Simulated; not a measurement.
## The valence band of SBr as photoemission sees it

Aim: the valence spectrum of SBr from He I to hard X-rays, and which orbitals make each feature.

Method: DFT, LDA, plane-wave PAW, default files, scalar-relativistic, in the first sound run; inputs show where later runs differ.

## Step 1: Set-up

It takes space group Aea2 (No. 41, orthorhombic). The conventional cell has a = 13.490 Å, b = 6.788 Å, c = 5.245 Å, α = 90.00°, β = 90.00°, γ = 90.00°. Nearest to Br lie 1 S at 2.24 Å. Nearest to S lie 1 S at 1.95 Å and 1 Br at 2.24 Å. Farther neighbours and most contacts between anions are not listed.

Coordinates:

```cif
data_structure
_symmetry_space_group_name_H-M 'Aea2'
_symmetry_Int_Tables_number 41
_cell_length_a 13.4900
_cell_length_b 6.7880
_cell_length_c 5.2450
_cell_angle_alpha 90.000
_cell_angle_beta 90.000
_cell_angle_gamma 90.000
_cell_volume 480.29
loop_
_atom_site_label
_atom_site_type_symbol
_atom_site_symmetry_multiplicity
_atom_site_Wyckoff_symbol
_atom_site_fract_x
_atom_site_fract_y
_atom_site_fract_z
_atom_site_occupancy
Br1 Br 8 b 0.66186 0.94333 0.50000 1
S1 S 8 b 0.54680 0.89080 0.79950 1
```

## Step 2: The base run

First the ground state, then the DOS by atom and shell, which the cross sections turn into spectra. The DOS is taken on a denser mesh than the density.

File input.yaml:

```yaml
crystal:
  lattice:
    - [13.49, 0.0, 0.0]
    - [0.0, 3.394, 2.6225]
    - [0.0, -3.394, 2.6225]
  atoms:
    - { symbol: Br, position: [0.66186, 0.44333, 0.55667] }
    - { symbol: Br, position: [0.33814, 0.55667, 0.44333] }
    - { symbol: Br, position: [0.83814, 0.94333, 0.05667] }
    - { symbol: Br, position: [0.16186, 0.05667, 0.94333] }
    - { symbol: S, position: [0.5468, 0.6903, 0.9087] }
    - { symbol: S, position: [0.4532, 0.9087, 0.6903] }
    - { symbol: S, position: [0.9532, 0.1903, 0.4087] }
    - { symbol: S, position: [0.0468, 0.4087, 0.1903] }
kpoints:
  mp_grid: { grid: [2, 6, 6] }
  band_path:
    path:
      - [[0.0, 0.0, 0.0], [0.0, 0.5, -0.5], [0.0, 0.600739, -0.399261]]
      - [[0.0, 0.399261, 0.399261], [0.0, 0.0, 0.0], [0.5, 0.0, 0.0], [0.5, 0.399261, 0.399261]]
      - [[0.5, 0.600739, -0.399261], [0.5, 0.5, -0.5], [0.0, 0.5, -0.5]]
      - [[0.0, 0.0, 0.0], [0.0, 0.5, 0.0], [0.5, 0.5, 0.0]]
    npoints: 10
scf:
  occupations: { method: fermi_dirac, width: 0.02 }
  n_extra_bands: 20
hamiltonian:
  xc: lda
  pseudopotentials: { kind: paw }
output:
  forces: true
  stress: true
  dos:
    projected: true
    de: 0.05
    e_range: [-36, 12]
    nscf_kmesh: { grid: [4, 10, 10] }
  fatbands: true
```

The run is started by

```
dft run input.yaml --threads 2 --pin off --max-ram 4096MiB --backend cpu --events-out ev --progress --plain --runs-dir out
```

Numbers of over 12 decimals in the logs are rounded to 6 here.

Log:

```text
scf.n_extra_bands = 20 over 26 filled bands (N_el = 52.0): the run solves 46 bands
Engine: dft, aarch64-unknown-linux-gnu
Pseudopotentials: kind: paw
Pseudopotential: Br, paw, valence charge 7, recommended cutoff 420 eV (normal), Br.paw
Pseudopotential: S, paw, valence charge 6, recommended cutoff 420 eV (normal), S.paw
Functional definition: SPW92
  exchange = slater_x
  correlation = pw_c
Crystal: 8 atoms, lattice volume = 240.143 Å³
Basis set: ecut = 420 eV, 4719 PW (Γ)
Bands: 46, of which v1, the nominal top of the filled ones, is band 26 counted from 1 (25 counted from 0)
Symmetry: 4 space group operations
Space group: Aea2 (ITA 41), of the structure as read, at distance tolerance 6.2e-5 Å
k-points: 26 of 72 (time reversal used)
Non-local potential: Br, projectors of the file, l = 0: 2, l = 1: 2, l = 2: 2
Non-local potential: S, projectors of the file, l = 0: 2, l = 1: 2, l = 2: 2
PAW form: soft (Blöchl's): semilocal exchange-correlation on the pseudo side does not see the compensation charge
PAW frozen core: Br, regenerated for the run's functional, and the local potential with it (the file was generated under x = pbe(κ = 0.804, μ = 0.219515), c = pbe(β = 0.066725))
PAW frozen core: S, regenerated for the run's functional, and the local potential with it (the file was generated under x = pbe(κ = 0.804, μ = 0.219515), c = pbe(β = 0.066725))
PAW one-centre angular grid: Br, 110 points (default); XC on 64 Gauss nodes
PAW one-centre angular grid: S, 110 points (default); XC on 64 Gauss nodes
Initial density: superposition of atomic densities (neutral atoms: chi_scale 0, normalization atom), corrected by the library's trained network
Initial wavefunctions: pseudopotential atomic-orbital guess
Functional: x = slater, c = lda
SCF iter   1: F=—  HF=-14253.287468 eV  |F-HF|=—  |Δ(HF+E_count)|=         —  Δρ=4.79e-3  dr2=4.04e-2  ethr=1.77e-3  ⟨swp⟩=7.7  Hψ=6832  notcnv=0  defer=65
preconditioner: auto → Resta (q_TF=auto, 2.114 Å⁻¹)  ε∞=2.8  [insulator: Δε(μ)=2.054 eV  Ē_g=12.712 eV  σ=0.020 eV  W_gap=1.00  n_scr=46 (ndim 8)  ℏωp=17.3 eV  f_vac=0.006  D(μ)=0.00/eV (n_scr^D=0)  ε∞_Penn≈2.8]
SCF iter   2: F=—  HF=-14253.283614 eV  |F-HF|=—  |Δ(HF+E_count)|=   3.85e-3  Δρ=2.62e-3  dr2=1.18e-2  ethr=7.78e-5  ⟨swp⟩=2.0  Hψ=1759  notcnv=0  defer=303
SCF iter   3: F=—  HF=-14253.282010 eV  |F-HF|=—  |Δ(HF+E_count)|=   1.60e-3  Δρ=5.06e-4  dr2=8.54e-4  ethr=2.27e-5  ⟨swp⟩=3.0  Hψ=1590  notcnv=0  defer=341
SCF iter   4: F=—  HF=-14253.281785 eV  |F-HF|=—  |Δ(HF+E_count)|=   2.25e-4  Δρ=1.77e-4  dr2=9.58e-5  ethr=1.64e-6  ⟨swp⟩=2.1  Hψ=1293  notcnv=0  defer=341
SCF iter   5: F=—  HF=-14253.281800 eV  |F-HF|=—  |Δ(HF+E_count)|=   1.49e-5  Δρ=2.85e-5  dr2=2.03e-6  ethr=1.84e-7  ⟨swp⟩=2.4  Hψ=1348  notcnv=0  defer=341
SCF iter   6: F=—  HF=-14253.281800 eV  |F-HF|=—  |Δ(HF+E_count)|=   5.34e-7  Δρ=6.87e-6  dr2=1.30e-7  ethr=3.90e-9  ⟨swp⟩=2.8  Hψ=1519  notcnv=0  defer=341
SCF iter   7: F=-14253.281801 eV  HF=-14253.281801 eV  |F-HF|=1.92e-9  |Δ(HF+E_count)|=   7.34e-8  Δρ=1.52e-6  dr2=6.97e-9  ethr=1.92e-10  ⟨swp⟩=12.4  Hψ=6628  notcnv=0
SCF 1 converged in 7 iterations: F = -14253.281801 eV  dr2 = 6.97e-9
  greatest PAW one-centre occupation: 0.920 electrons in one spin orbital (limit 2), on the Br atom at site 3 (counted from 0), in its partial waves of l = 0
NSCF: frozen V_eff on 94 k-points
NSCF: frozen V_eff on 93 k-points
SCF converged after 7 iterations
Free energy (F): -14253.281801 eV
Harris-Foulkes:  -14253.281801 eV  (|F-HF|=1.92e-9)
Internal energy: -14253.281801 eV  (E = F + TS)
E sigma→0 (E₀):  -14253.281801 eV
Fermi energy:    2.919910 eV
--- Per-component energies (eV) ---
  E_band       = -209.675895
  E_kinetic    = 954.260497
  E_local      = -1719.146591  (includes V_loc(G=0)·N_el)
  E_nonlocal   = 408.192992
  E_hartree    = 489.289454
  E_xc         = -1421.415533
  E_vxc        = -759.641808  (∫ρ·V_xc dr)
  E_paw        = -10918.944676  (= ΣΔE_a)
  E_vpaw       = -71.919342  (= ΣTr[D̂ρ^β])
  E_aug_tail   = 0.000006  (compensation charges beyond the density's cutoff)
  E_ewald      = -2046.956785
  E_core_change = 1.438835  (= ΣΔE_core)
  E_smearing   = -0.000000  (= −TS)
  E_closure    = -0.000000  (closes the sum)
  Σ components = -14253.281801   (vs F -14253.281801, Δ=0.00e0)
--- Forces (eV/Å), atoms counted from 1 ---
  atom   1  Br     0.31426791     0.00153596    -0.20987809
  atom   2  Br    -0.31426791    -0.00153596    -0.20987809
  atom   3  Br    -0.31426791     0.00153596    -0.20987809
  atom   4  Br     0.31426791    -0.00153596    -0.20987809
  atom   5  S     -0.30515617     0.10434814     0.20987401
  atom   6  S      0.30515617    -0.10434814     0.20987401
  atom   7  S      0.30515617     0.10434814     0.20987401
  atom   8  S     -0.30515617    -0.10434814     0.20987401
  max |Σ_I F_I| component: 1.63e-5 eV/Å
--- Stress (GPa, compression-positive) ---
       -0.085029      -0.000000      -0.000000
       -0.000000      -1.485509      -0.000000
       -0.000000      -0.000000      -0.668780
  P = ⅓ Tr σ = -0.7464 GPa (-7.464 kbar)
--- Band table (eV; the first three rows and the last of 26) ---
  k-point 0: bands = [... 22 lower, 1.0595, 1.2857, 1.5463, 1.7051, 3.9484, 3.9581, 3.9582, 4.2340, ... 16 higher]
  k-point 1: bands = [... 22 lower, 1.1093, 1.3513, 1.6462, 1.7123, 4.0173, 4.0304, 4.1619, 4.2323, ... 16 higher]
  k-point 2: bands = [... 22 lower, 1.3017, 1.5005, 1.7447, 1.7730, 4.0143, 4.1514, 4.5529, 4.6295, ... 16 higher]
  k-point 25: bands = [... 22 lower, 1.0759, 1.0759, 1.5098, 1.5098, 4.5559, 4.5559, 4.7692, 4.7692, ... 16 higher]
```

It took 1.8 min on 2 threads of Arm Neoverse V2, shared host; peak memory 0.75 GiB.

The column dr2 measures how far the density is from self-consistency, as an energy; F and HF (Harris–Foulkes) agree once it is small.

Numbers from this step:

* free energy: -14253.2818 eV
* Fermi energy: 2.920 eV
* symmetry operations: 4
* pressure: -0.7464 GPa
* gap on the k-mesh: 2.062 eV
* zero of energy: valence-band maximum
* share of occupied states in no projected shell: 0.0096 of the occupied states in the window
* gap on the path: 2.057 eV
* least direct gap on the path: 2.211 eV
* valence top on path: 0 eV

Electronic bands along the path, in eV, zero at the valence-band maximum; v1 is the highest filled band, c1 the lowest empty one:

| point | v4 | v3 | v2 | v1 | c1 | c2 | c3 | c4 |
| --- | --- | --- | --- | --- | --- | --- | --- | --- |
| Γ | -0.82 | -0.60 | -0.34 | -0.18 | 2.07 | 2.08 | 2.08 | 2.35 |
| halfway | -0.78 | -0.74 | -0.43 | -0.30 | 2.29 | 2.37 | 2.47 | 2.58 |
| Y | -0.75 | -0.67 | -0.51 | -0.44 | 2.48 | 2.63 | 2.84 | 3.16 |
| halfway | -0.72 | -0.70 | -0.47 | -0.43 | 2.53 | 2.66 | 2.81 | 3.10 |
| F0 | -0.73 | -0.64 | -0.37 | -0.37 | 2.66 | 2.71 | 2.75 | 2.94 |
| jump to Δ0 | -0.73 | -0.64 | -0.37 | -0.37 | 2.66 | 2.71 | 2.75 | 2.94 |
| halfway | -0.52 | -0.21 | -0.14 | -0.08 | 2.34 | 2.37 | 2.42 | 2.62 |
| Γ | -0.82 | -0.60 | -0.34 | -0.18 | 2.07 | 2.08 | 2.08 | 2.35 |
| halfway | -0.85 | -0.68 | -0.26 | -0.15 | 2.06 | 2.07 | 2.13 | 2.32 |
| Z | -0.81 | -0.81 | -0.17 | -0.17 | 2.06 | 2.06 | 2.23 | 2.23 |
| halfway | -0.43 | -0.43 | -0.03 | -0.03 | 2.29 | 2.29 | 2.58 | 2.58 |
| B0 | -0.58 | -0.58 | -0.38 | -0.38 | 2.62 | 2.62 | 2.91 | 2.91 |
| jump to G0 | -0.58 | -0.58 | -0.38 | -0.38 | 2.62 | 2.62 | 2.91 | 2.91 |
| halfway | -0.74 | -0.74 | -0.37 | -0.37 | 2.65 | 2.65 | 2.91 | 2.91 |
| T | -0.81 | -0.81 | -0.37 | -0.37 | 2.67 | 2.67 | 2.89 | 2.89 |
| halfway | -0.84 | -0.67 | -0.51 | -0.36 | 2.54 | 2.70 | 2.79 | 3.08 |
| Y | -0.75 | -0.67 | -0.51 | -0.44 | 2.48 | 2.63 | 2.84 | 3.16 |
| jump to Γ | -0.82 | -0.60 | -0.34 | -0.18 | 2.07 | 2.08 | 2.08 | 2.35 |
| halfway | -0.70 | -0.46 | -0.15 | -0.15 | 2.14 | 2.22 | 2.47 | 2.50 |
| S | -0.31 | -0.31 | -0.17 | -0.17 | 2.22 | 2.22 | 2.97 | 2.97 |
| halfway | -0.44 | -0.44 | -0.06 | -0.06 | 2.22 | 2.22 | 2.96 | 2.96 |
| R | -0.52 | -0.52 | 0.00 | 0.00 | 2.22 | 2.22 | 2.96 | 2.96 |

Of the projections kept (Br s, Br p, S s, S p, not projected), the largest for each band there; the rest of the weight can lie on other orbitals:

| point | v4 | v3 | v2 | v1 | c1 | c2 | c3 | c4 |
| --- | --- | --- | --- | --- | --- | --- | --- | --- |
| Γ | Br p 0.64 | Br p 0.71 | S p 0.50 | Br p 0.49 | S p 0.51 | S p 0.45 | S p 0.45 | S p 0.47 |
| Y | Br p 0.59 | S p 0.55 | Br p 0.63 | Br p 0.56 | S p 0.54 | S p 0.54 | S p 0.57 | S p 0.60 |
| F0 | S p 0.58 | Br p 0.58 | Br p 0.62 | Br p 0.51 | S p 0.55 | S p 0.55 | S p 0.56 | S p 0.59 |
| Δ0 | S p 0.58 | Br p 0.58 | Br p 0.62 | Br p 0.51 | S p 0.55 | S p 0.55 | S p 0.56 | S p 0.59 |
| Γ | Br p 0.64 | Br p 0.71 | S p 0.50 | Br p 0.49 | S p 0.51 | S p 0.45 | S p 0.45 | S p 0.47 |
| Z | Br p 0.64 | Br p 0.64 | Br p 0.50 | Br p 0.50 | S p 0.48 | S p 0.48 | S p 0.46 | S p 0.46 |

The DOS has structure finer than the step of the table below, so its rows give means over 1 eV, whole bins alone (the curve runs from -17.7 to 8.81 eV). Peaks (eV: height): total -16.0: 19.0, -14.8: 22.1, -13.5: 25.7, -1.2: 14.7; Br 4p -2.7: 7.55, -2.2: 9.41, -1.7: 9.82, -1.3: 12.0; S 3p -5.6: 8.01, -4.7: 6.88, -4.3: 5.85, 2.3: 5.54; S 3s -16.0: 10.8, -14.8: 2.31, -13.5: 6.21, -9.9: 9.17; Br 4s -16.0: 5.78, -14.8: 17.4, -13.5: 15.4, -9.9: 2.11.

Table of DOS by E, zero at the valence-band maximum; means over each step; values in states/eV/cell:

| E (eV) | total | Br 4p | S 3p | S 3s | Br 4s |
| --- | --- | --- | --- | --- | --- |
| -17 | 0 | 0 | 0 | 0 | 0 |
| -16 | 4.00 | 0.138 | 0.325 | 2.29 | 1.22 |
| -15 | 4.00 | 0.0601 | 0.365 | 0.415 | 3.15 |
| -14 | 1.11 | 0.0101 | 0.159 | 0.269 | 0.666 |
| -13 | 2.89 | 0.0213 | 0.409 | 0.682 | 1.76 |
| -12 | 0 | 0 | 0 | 0 | 0 |
| -11 | 0 | 0 | 0 | 0 | 0 |
| -10 | 3.99 | 0.429 | 0.364 | 2.58 | 0.602 |
| -9 | 0.0128 | 0.00134 | 9.7e-4 | 0.00831 | 0.00211 |
| -8 | 0 | 0 | 0 | 0 | 0 |
| -7 | 0 | 0 | 0 | 0 | 0 |
| -6 | 2.60 | 0.948 | 1.44 | 0.0473 | 0.124 |
| -5 | 4.28 | 1.37 | 2.60 | 0.115 | 0.128 |
| -4 | 5.12 | 1.26 | 3.37 | 0.365 | 0.0629 |
| -3 | 2.76 | 1.76 | 0.890 | 0.0745 | 0.00994 |
| -2 | 9.04 | 6.72 | 1.96 | 0.223 | 0.0344 |
| -1 | 6.98 | 4.89 | 1.85 | 0.128 | 0.0106 |
| 0 | 5.22 | 2.85 | 2.18 | 0.100 | 0.00771 |
| 1 | 0 | 0 | 0 | 0 | 0 |
| 2 | 4.08 | 1.60 | 2.01 | 0.166 | 0.0868 |
| 3 | 3.92 | 1.33 | 2.18 | 0.126 | 0.0878 |
| 4 | 2.71 | 0.151 | 1.97 | 0.199 | 0.0194 |
| 5 | 1.29 | 0.0952 | 0.947 | 0.0960 | 0.00616 |
| 6 | 0.751 | 0.00783 | 0.0134 | 5.6e-4 | 9.1e-5 |
| 7 | 6.58 | 0.0664 | 0.102 | 0.00782 | 0.00244 |
| 8 | 7.62 | 0.0523 | 0.109 | 0.00834 | 0.00226 |

This run's widths, added to any smearing of the DOS itself: Gaussian 0.45 eV, Lorentzian 0.2 eV plus 0.03 an eV of depth. Intensity against binding energy, zero at the valence-band maximum; values in % of the maximum within 13 eV:

| binding energy (eV) | 40.8 eV | 900 eV | 1486.7 eV | 5414.7 eV |
| --- | --- | --- | --- | --- |
| -1 | 2.90 | 2.92 | 2.87 | 2.90 |
| 0 | 49.7 | 48.9 | 47.2 | 44.8 |
| 1 | 73.1 | 73.0 | 73.5 | 73.4 |
| 2 | 96.6 | 97.0 | 98.0 | 99.0 |
| 3 | 26.9 | 26.9 | 26.4 | 26.2 |
| 4 | 46.9 | 46.0 | 41.0 | 37.9 |
| 5 | 32.6 | 32.8 | 29.8 | 29.1 |
| 6 | 16.5 | 17.2 | 16.1 | 17.0 |
| 7 | 2.64 | 2.97 | 2.92 | 3.62 |
| 8 | 2.30 | 2.84 | 2.94 | 4.20 |
| 9 | 6.98 | 8.87 | 9.40 | 14.0 |
| 10 | 41.1 | 51.6 | 54.7 | 81.2 |
| 11 | 4.36 | 6.11 | 6.61 | 10.7 |
| 12 | 3.04 | 5.56 | 6.26 | 11.7 |
| 13 | 13.4 | 28.9 | 33.2 | 66.2 |
| 14 | 13.7 | 30.9 | 35.8 | 72.5 |
| 15 | 22.2 | 56.0 | 65.7 | 137 |
| 16 | 34.9 | 53.8 | 59.3 | 102 |
| 17 | 6.02 | 9.63 | 10.7 | 18.8 |

Maxima picked by a test of local sharpness, so broad peaks and shoulders can be missing; peaks within 0.45 eV of a curve's cut are left out. Valence peaks, by row:

| photon energy (eV) | binding energy (eV) | height (% of the maximum within 13 eV) | main shell | its share (%) |
| --- | --- | --- | --- | --- |
| 40.8 | 16.01 | 35.14 | S 3s | 75.5 |
| 40.8 | 14.86 | 23.29 | Br 4s | 50.21 |
| 40.8 | 13.46 | 26.39 | S 3s | 48.88 |
| 40.8 | 9.862 | 44.72 | S 3s | 77.29 |
| 40.8 | 5.512 | 42.39 | Br 4p | 53.54 |
| 40.8 | 4.262 | 53.5 | S 3p | 47.56 |
| 40.8 | 2.212 | 100 | Br 4p | 79.88 |
| 40.8 | 0.4116 | 90.36 | Br 4p | 71.18 |
| 900 | 16.01 | 54.09 | S 3s | 54.55 |
| 900 | 14.86 | 60.43 | Br 4s | 79.69 |
| 900 | 13.46 | 57.35 | Br 4s | 68.9 |
| 900 | 9.862 | 56.14 | S 3s | 68.46 |
| 900 | 5.512 | 43.77 | Br 4p | 52.55 |
| 900 | 4.312 | 52.64 | Br 4p | 42.96 |
| 900 | 2.212 | 100 | Br 4p | 80.96 |
| 900 | 0.4116 | 88.93 | Br 4p | 73.3 |
| 1487 | 16.01 | 59.62 | S 3s | 51.36 |
| 1487 | 14.86 | 71.17 | Br 4s | 83.16 |
| 1487 | 13.46 | 65.98 | Br 4s | 73.61 |
| 1487 | 9.862 | 59.56 | S 3s | 66.97 |
| 1487 | 5.512 | 40.92 | Br 4p | 59.46 |
| 1487 | 4.312 | 46.92 | Br 4p | 50.97 |
| 1487 | 2.212 | 100 | Br 4p | 85.62 |
| 1487 | 0.4116 | 85.87 | Br 4p | 80.29 |
| 5415 | 16.01 | 102.9 | Br 4s | 58.4 |
| 5415 | 14.81 | 149.8 | Br 4s | 90.55 |
| 5415 | 13.46 | 132.2 | Br 4s | 84.02 |
| 5415 | 9.862 | 88.3 | S 3s | 60.05 |
| 5415 | 5.512 | 42.52 | Br 4p | 59.47 |
| 5415 | 4.312 | 43.48 | Br 4p | 57.16 |
| 5415 | 2.162 | 99.94 | Br 4p | 89.35 |
| 5415 | 1.662 | 100 | Br 4p | 92.55 |
| 5415 | 0.4116 | 81.67 | Br 4p | 87.73 |

The intensity has structure finer than the step of the table below, so its rows give means over 1 eV, whole bins alone (the curve runs from -17.7 to 1.41 eV). Peaks (eV: height): Br K-beta valence -1.6: 100.0; Br K-beta valence, E along x -1.8: 80.6; Br K-beta valence, E along y -1.5: 137; Br K-beta valence, E along z -1.8: 83.0; Br L3-N1 -14.8: 99.9.

Shapes are the site's partial DOS without matrix elements, which overweights lines from ligand s bands. Table of intensity by emission energy less the core level's binding energy, zero at the valence-band maximum; means over each step; 7 of 10 lines; values in % of the unpolarised maximum:

| emission energy less the core level's binding energy (eV) | Br K-beta valence | Br K-beta valence, E along x | Br K-beta valence, E along y | Br K-beta valence, E along z | Br L3-N1 | S K-beta | S K-beta, E along x |
| --- | --- | --- | --- | --- | --- | --- | --- |
| -17 | 2.09 | 2.49 | 1.36 | 2.41 | 24.6 | 2.57 | 1.88 |
| -16 | 2.67 | 3.25 | 1.59 | 3.18 | 56.8 | 6.87 | 4.92 |
| -15 | 2.89 | 3.42 | 1.83 | 3.42 | 91.0 | 8.39 | 13.8 |
| -14 | 3.00 | 3.42 | 2.11 | 3.46 | 83.5 | 9.06 | 16.1 |
| -13 | 3.30 | 3.66 | 2.49 | 3.74 | 59.8 | 8.15 | 14.3 |
| -12 | 4.01 | 4.40 | 3.04 | 4.59 | 22.3 | 2.75 | 4.05 |
| -11 | 5.52 | 6.14 | 3.88 | 6.55 | 14.3 | 2.92 | 3.41 |
| -10 | 7.54 | 8.48 | 5.01 | 9.12 | 19.2 | 7.45 | 8.01 |
| -9 | 8.57 | 9.49 | 6.27 | 9.97 | 11.0 | 4.34 | 4.78 |
| -8 | 10.5 | 11.5 | 8.32 | 11.7 | 5.05 | 3.99 | 4.37 |
| -7 | 15.9 | 17.6 | 12.2 | 17.8 | 3.97 | 8.02 | 9.40 |
| -6 | 26.5 | 30.0 | 19.3 | 30.2 | 6.35 | 37.4 | 49.5 |
| -5 | 38.3 | 43.2 | 30.0 | 41.6 | 7.17 | 75.3 | 81.8 |
| -4 | 49.4 | 52.4 | 47.6 | 48.2 | 4.60 | 81.2 | 56.4 |
| -3 | 70.9 | 65.7 | 83.6 | 63.5 | 2.62 | 43.3 | 29.4 |
| -2 | 95.9 | 79.1 | 127 | 81.1 | 2.34 | 55.8 | 38.8 |
| -1 | 92.2 | 74.6 | 126 | 76.2 | 1.63 | 57.0 | 44.4 |
| 0 | 63.8 | 55.3 | 80.6 | 55.4 | 1.10 | 53.6 | 40.6 |

The spectra weight each projected shell by its atomic cross section (Dirac–Hartree–Slater) and angular factor, for unpolarised light with the analyser at 90° from the beam. Broadening, on top of any smearing of the DOS itself: a Gaussian of 0.45 eV and a Lorentzian of 0.2 eV plus 0.03 times the binding energy (full widths), Fermi edge at 20 K. Curves are cut 10 eV under the photon energy, above any shell that the free atom's threshold puts out of reach, or at the lower edge of the window: 17.7 eV at 40.8 eV, 17.7 eV at 900 eV, 17.7 eV at 1486.7 eV and 17.7 eV at 5414.7 eV. Dipole terms alone, which is rough above 3 keV; no background, satellites or final-state effects.

How the area divides among the shells (%):

| shell | 40.8 eV | 900 eV | 1486.7 eV | 5414.7 eV |
| --- | --- | --- | --- | --- |
| Br 4s | 6.5 | 22.1 | 26.3 | 44.2 |
| Br 4p | 52.4 | 44.0 | 45.0 | 34.4 |
| S 3s | 20.9 | 19.2 | 19.3 | 18.9 |
| S 3p | 20.2 | 14.7 | 9.3 | 2.5 |

Cross sections used, in Mb an electron:

| shell | 40.8 eV | 900 eV | 1486.7 eV | 5414.7 eV |
| --- | --- | --- | --- | --- |
| Br 4s | 0.062 | 0.0031 | 0.0013 | 9.5e-5 |
| Br 4p | 0.20 | 0.0024 | 8.7e-4 | 3.2e-5 |
| S 3s | 0.21 | 0.0028 | 9.8e-4 | 4.3e-5 |
| S 3p | 0.14 | 0.0011 | 2.5e-4 | 3.5e-6 |

At this level the gap is 2.06 eV on the path.

(Continued in part 2 of 3.)

[Logs are printed without paths, hosts, clocks, repeated set-up lines and the standing remarks that a program may print on its own settings, such as how far it seeks lower states.]

[Hosts, paths, dates, database ids (printed as entryN), source tags and the programs' standing remarks are cut or masked in the printed files.]

[Maps of the electrostatic potential energy from the program leave out the sawtooth potential of an applied field or a dipole correction, so their vacuum need not be flat; work functions include it.]

[Peak lists hold at most the 14 tallest peaks of each spectrum; further lines can be left out.]
